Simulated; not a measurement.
Computed results, one entry a study.

```cif
data_hfo2
_symmetry_space_group_name_H-M 'P 1'
_symmetry_Int_Tables_number 1
_cell_length_a 3.2409
_cell_length_b 3.2409
_cell_length_c 24.6473
_cell_angle_alpha 90.000
_cell_angle_beta 90.000
_cell_angle_gamma 120.000
_cell_volume 224.20
loop_
_atom_site_label
_atom_site_type_symbol
_atom_site_fract_x
_atom_site_fract_y
_atom_site_fract_z
_atom_site_occupancy
O1 O 0.66667 0.33333 0.36515 1
Hf2 Hf 0.00000 0.00000 0.40466 1
O3 O 0.33333 0.66667 0.44409 1
O4 O 0.66667 0.33333 0.55591 1
Hf5 Hf 0.00000 0.00000 0.59534 1
O6 O 0.33333 0.66667 0.63485 1
_calc_subject '1T-HfO2 bilayer (AA) in a perpendicular field'
_calc_method 'plane-wave DFT, PBE-D3(BJ), built-in PAW (and 2 further levels or steps)'
_calc_program 'unnamed code'
_calc_settings_of_one_run 'cutoff 420 eV, 18×18×1 k-mesh, smearing width 0.02585 eV, 2 layers, stack 1T-HfO2 bilayer (AA), PAW set soft 2'
_calc_cost '10 runs, 14 min in all on 2 threads of Arm Neoverse N1, shared host (the runs of this entry)'
_calc_notes 'The program’s warnings: xc potential rough in thin density. Semilocal functionals give gaps that are too small, and excitons are not included. Spin-orbit coupling is left out, which matters for the bands of elements this heavy.'
_calc_gap_without_field '4.68 eV'
_calc_ionisation_energy_upper_face '7.82 eV'
_calc_electron_affinity_upper_face '3.14 eV'
_calc_equivalent_conductor_thickness_atoms_held '5.86 Å'
_calc_equivalent_conductor_thickness_atoms_relaxed '7.07 Å'
```

[Logs are printed without paths, hosts, clocks, repeated set-up lines and the standing remarks that a program may print on its own settings, such as how far it seeks lower states.]

[Hosts, paths, dates, database ids (printed as entryN), source tags and the programs' standing remarks are cut or masked in the printed files.]

[Maps of the electrostatic potential energy from the program leave out the sawtooth potential of an applied field or a dipole correction, so their vacuum need not be flat; planar profiles and work functions include it.]
